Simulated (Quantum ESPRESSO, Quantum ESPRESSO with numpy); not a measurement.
# Strain and the band edges of YSb (invented, zincblende type), part 2 of 2

Aim: how do the band edges of YSb (invented, zincblende type) move and split under small strains? The cell was relaxed beforehand at this level; its volume lies 25.5 % under that of the starting entry.

Quantum ESPRESSO 7.5; DFT PBE, scalar-relativistic, plane waves, SSSP efficiency pseudopotentials.

So far. Step 10 (Ground state of the strained cell: along z, -1 %): The run ends at a pressure of 0.26 GPa.

## Step 14: Ground state of the strained cell: shear along [111], -1 %

The cell differs from the one that the last finished run ended in (a 4.964 → 4.865 Å, b 4.964 → 4.865 Å, c 4.964 → 4.865 Å, α 58.7 → 61.3°, β 58.7 → 61.3°, γ 58.7 → 61.3°).

File relax.in:

```
&CONTROL
  calculation   = 'relax'
  prefix        = 'x'
  outdir        = './tmp'
  pseudo_dir    = './pseudo'
  tprnfor       = .true.
  tstress       = .true.
  forc_conv_thr = 1.5d-04
  etot_conv_thr = 1.0d-06
  nstep         = 40
/
&SYSTEM
  ibrav       = 0
  nat         = 2
  ntyp        = 2
  ecutwfc     = 45.0
  ecutrho     = 360.0
  occupations = 'fixed'
  nbnd        = 15
/
&ELECTRONS
  conv_thr         = 1.0d-10
  mixing_beta      = 0.7
  electron_maxstep = 100
/
&IONS
/
ATOMIC_SPECIES
 Y      88.9058  Y.upf
 Sb    121.7600  Sb.upf
CELL_PARAMETERS angstrom
    -0.069495314    3.440018057    3.440018057
     3.440018057   -0.069495314    3.440018057
     3.440018057    3.440018057   -0.069495314
ATOMIC_POSITIONS crystal
 Y      0.000000000   0.000000000   0.000000000
 Sb     0.250000000   0.250000000   0.250000000
K_POINTS automatic
 6 6 6 0 0 0
```

Started as:

```
OMP_NUM_THREADS=1 mpirun -n 4 pw.x -nk 4 -in relax.in > relax.out
```

Wall time 25 s (4 MPI ranks of AMD EPYC 9R45 (Zen 5), shared host); peak memory 0.25 GiB.

The relaxation ends 4.0 meV an atom lower, with a largest force of 1.4e-4 eV/Å.

## Step 15: Strained cell: shear along [111], -1 %

File bands.in:

```
&CONTROL
  verbosity = 'high'
  calculation   = 'bands'
  prefix        = 'x'
  outdir        = './tmp'
  pseudo_dir    = './pseudo'
/
&SYSTEM
  nbnd = 20
  ibrav       = 0
  nat         = 2
  ntyp        = 2
  ecutwfc     = 45.0
  ecutrho     = 360.0
  occupations = 'fixed'
/
&ELECTRONS
  diago_full_acc = .true.
  diago_thr_init = 1.0d-9
  conv_thr         = 1.0d-10
  mixing_beta      = 0.7
  electron_maxstep = 100
/
ATOMIC_SPECIES
 Y      88.9058  Y.upf
 Sb    121.7600  Sb.upf
CELL_PARAMETERS angstrom
    -0.069495314    3.440018057    3.440018057
     3.440018057   -0.069495314    3.440018057
     3.440018057    3.440018057   -0.069495314
ATOMIC_POSITIONS crystal
 Y     -0.002357470  -0.002357470  -0.002357470
 Sb     0.252357470   0.252357470   0.252357470
K_POINTS crystal
 6
   0.000000000  0.500000000  0.500000000 1
   0.500000000  0.000000000  0.500000000 1
   0.500000000  0.500000000  0.000000000 1
   0.000000000  0.500000000  0.500000000 1
   0.500000000  0.000000000  0.500000000 1
   0.500000000  0.500000000  0.000000000 1
```

Started as:

```
OMP_NUM_THREADS=1 mpirun -n 4 pw.x -nk 4 -in bands.in > bands.out
```

Elapsed: 2.3 s, on 4 MPI ranks; peak memory 0.25 GiB.

From the highest filled level of the list; bands 1 to 13 are filled. Levels at the listed points:

| k1 | k2 | k3 | band 11 (eV) | band 12 (eV) | band 13 (eV) | band 14 (eV) | band 15 (eV) | band 16 (eV) |
| --- | --- | --- | --- | --- | --- | --- | --- | --- |
| 0 | 0.5 | 0.5 | -1.874 | -0.1081 | 0 | 1.417 | 2.599 | 3.297 |
| 0.5 | 0 | 0.5 | -1.874 | -0.1081 | 0 | 1.417 | 2.599 | 3.297 |
| 0.5 | 0.5 | 0 | -1.874 | -0.1081 | 0 | 1.417 | 2.599 | 3.297 |
| 0 | 0.5 | 0.5 | -1.874 | -0.1081 | 0 | 1.417 | 2.599 | 3.297 |
| 0.5 | 0 | 0.5 | -1.874 | -0.1081 | 0 | 1.417 | 2.599 | 3.297 |
| 0.5 | 0.5 | 0 | -1.874 | -0.1081 | 0 | 1.417 | 2.599 | 3.297 |

## Step 16: Deformation potentials

Levels of different cells share no zero. Differences between bands need none; single edges are taken against the potential at the nuclei and a deep semicore band.

This step: DFT PBE, scalar-relativistic, plane waves, SSSP efficiency pseudopotentials (Quantum ESPRESSO with numpy post-processing).

Numbers from this step:

```
bulk modulus                            : 37.5 GPa
conduction volume potential             : 4.059 eV, from the deepest semicore band
valence volume potential                : 3.09 eV, from the deepest semicore band
C11                                     : 40.2 GPa
C12                                     : 36 GPa
C44                                     : 5.9 GPa
Ξu of the X valleys                     : -2.037 eV, Herring-Vogt Xi_u of that conduction valley
effective acoustic potentials           : 4.49 eV, electrons, as the scattering model takes them: the volume part, with a shear part where a uniaxial potential or b and d were obtained; below cubic symmetry the r.m.s. over the strain directions that were run, each counted once
volume deformation potential of the gap : 0.969 eV, dE_gap/dlnV
pressure coefficient of the gap         : -25.8 meV/GPa
```

Central differences at +-0.01; hydro per unit volume strain; trig: xy = yz = xz; mean over a degenerate set; potential at the nuclei: smooth potential under a Gaussian of 0.2 Å, mean over atoms; neither reference gives absolute potentials. Deformation, by row:

| strain | band | point | kx (Å⁻¹) | ky (Å⁻¹) | kz (Å⁻¹) | dE/d(strain), from the electrostatic potential at the nuclei (eV) | the same from the deepest semicore band (eV) | lowest branch less the mean (eV) | highest branch less the mean (eV) |
| --- | --- | --- | --- | --- | --- | --- | --- | --- | --- |
| hydro | conduction | X | -0.904 | 0 | 0 | 2.827 | 4.059 | - | - |
| hydro | valence | X | -0.904 | 0 | 0 | 1.858 | 3.09 | 0 | 0 |
| zz | conduction | X | -0.904 | 0 | 0 | 3.508 | 4.737 | - | - |
| zz | conduction | X | 0 | 0 | -0.904 | 1.471 | 2.7 | - | - |
| zz | valence | X | -0.904 | 0 | 0 | 0.73 | 1.959 | -0.734 | 0.734 |
| zz | valence | X | 0 | 0 | -0.904 | 4.121 | 5.35 | 0 | 0 |
| trig | conduction | X | -0.904 | 0 | 0 | -0.033 | -0.037 | - | - |
| trig | valence | X | -0.904 | 0 | 0 | 0.017 | 0.014 | -5.558 | 5.558 |

One per cent more volume, by uniform scaling, moves the gap of 1.47 eV by +10 meV.

## Step 17: Summary of results

```yaml
bulk_modulus: 37.5 GPa
conduction_volume_potential: 4.059 eV, from the deepest semicore band
valence_volume_potential: 3.09 eV, from the deepest semicore band
c11: 40.2 GPa
c12: 36 GPa
c44: 5.9 GPa
u_of_the_x_valleys: -2.037 eV, Herring-Vogt Xi_u of that conduction valley
effective_acoustic_potentials: 4.49 eV, electrons, as the scattering model takes them: the volume part, with a shear part where a uniaxial potential or b and d were obtained; below cubic symmetry the r.m.s. over the strain directions that were run, each counted once
volume_deformation_potential_of_the_gap: 0.969 eV, dE_gap/dlnV
pressure_coefficient_of_the_gap: -25.8 meV/GPa
```

**Reading.** The gap changes by 0.97 eV per unit of uniform volume strain, and by -26 meV per GPa of hydrostatic pressure. Uniform shrinking of the cell narrows the gap. A stretch along a cube axis splits the equivalent conduction valleys, which repopulates them and changes the conductivity mass. Differences between bands need no reference. Shifts of a single edge depend on the reference, and neither one used here is absolute. Spin–orbit coupling is left out, which can shift and split bands of the heavier elements. The structure was built on a prototype and is not known to exist; its stability against other structures was not tested.

[Launcher and loader lines and one remark on files are left out of these logs.]

[Logs are printed without paths, hosts, clocks, repeated set-up lines and the standing remarks that a program may print on its own settings, such as how far it seeks lower states.]

[Hosts, paths, dates, database ids (printed as entryN), source tags and the programs' standing remarks are cut or masked in the printed files.]
